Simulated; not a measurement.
Entries from a set of simulations; values are calculated unless marked as measured.

```json
{"subject": "Ta3SeS5 (S on 83 % of the Se sites, one arrangement): unfolded bands", "lattice_ang": [[3.37, 5.837, 0.0], [1.685, 2.9185, -5.9524], [-6.74, 5.837, 0.0]], "atoms": [["Ta", 0.9946, 0.0002, 0.0053], ["Ta", 0.1652, 0.9985, 0.3441], ["Ta", 0.3348, 0.0015, 0.6559], ["Ta", 0.5054, 0.9998, 0.9947], ["Ta", 0.6646, 0.9996, 0.3382], ["Ta", 0.8354, 0.0004, 0.6618], ["Se", 0.3647, 0.7164, 0.1113], ["S", 0.5225, 0.7351, 0.4437], ["S", 0.6822, 0.7467, 0.7744], ["S", 0.8487, 0.7434, 0.1129], ["S", 0.0186, 0.7376, 0.445], ["S", 0.1815, 0.7505, 0.7772], ["S", 0.6513, 0.2566, 0.8871], ["S", 0.8178, 0.2533, 0.2256], ["S", 0.9775, 0.2649, 0.5563], ["Se", 0.1353, 0.2836, 0.8887], ["S", 0.3185, 0.2495, 0.2228], ["S", 0.4814, 0.2624, 0.555]], "method": "DFT, PBE, plane-wave PAW, default files, scalar-relativistic", "program": "unnamed code", "settings_of_one_run": "cutoff 420 eV, 6×6×4 k-mesh, Fermi-Dirac occupations, smearing width 0.05 eV, photon energies (21.2, 100, 900, 1486.7, 8047.8) eV, gaussian fwhm 0.15 eV, lorentzian fwhm at zero 0.2 eV, sample temperature 300 K, light unpolarised, analyser angle 45 deg from the beam (unpolarised) or the polarisation (linear), emission gaussian fwhm 0.3 eV, DOS method Gaussian, spectral half width 0.05 eV, supercell matrix ([2, 2, 0], [1, 1, -1], [-1, 2, 0]), primitive lattice ([3.369981, 0.0, 0.0], [-1.68499, 2.918489, 0.0], [0.0, 0.0, 5.95245]) Å, paw", "cost": "3 runs, 5.3 min in all on 4 threads of Arm Neoverse V2, shared host (the runs of this entry)", "notes": "The structure was built from a prototype and need not be the compound’s stable phase. The program’s warnings: gradients without spin orbit. The run has no spin polarisation and ends without a clear gap; magnetic or distorted states weren’t searched for. Spin–orbit coupling is left out, which matters for the heavy atoms here.", "results": {"least_gap_of_the_main_run_on_its_meshes_and_path": "under 0.05 eV or none", "weight_of_the_stored_levels_near_the_edges_6_ev_each_way_at_most_held_by_levels_of_under_half_a_state": "33 %, in 26.1 levels a point", "strongest_listed_peak_within_13_ev_of_the_zero_at_1486p7_ev": "3.8 eV binding, mostly Ta 5d", "strongest_listed_peak_within_13_ev_of_the_zero_at_21p2_ev": "3.8 eV binding, mostly Ta 5d", "ta_5d_centre_of_the_filled_part": "-4.41 eV (3.8 states an atom)"}}
```

[Logs are printed without paths, hosts, clocks, repeated set-up lines and the standing remarks that a program may print on its own settings, such as how far it seeks lower states.]

[Hosts, paths, dates, database ids (printed as entryN), source tags and the programs' standing remarks are cut or masked in the printed files.]

[Maps of the electrostatic potential energy from the program leave out the sawtooth potential of an applied field or a dipole correction, so their vacuum need not be flat; work functions include it.]
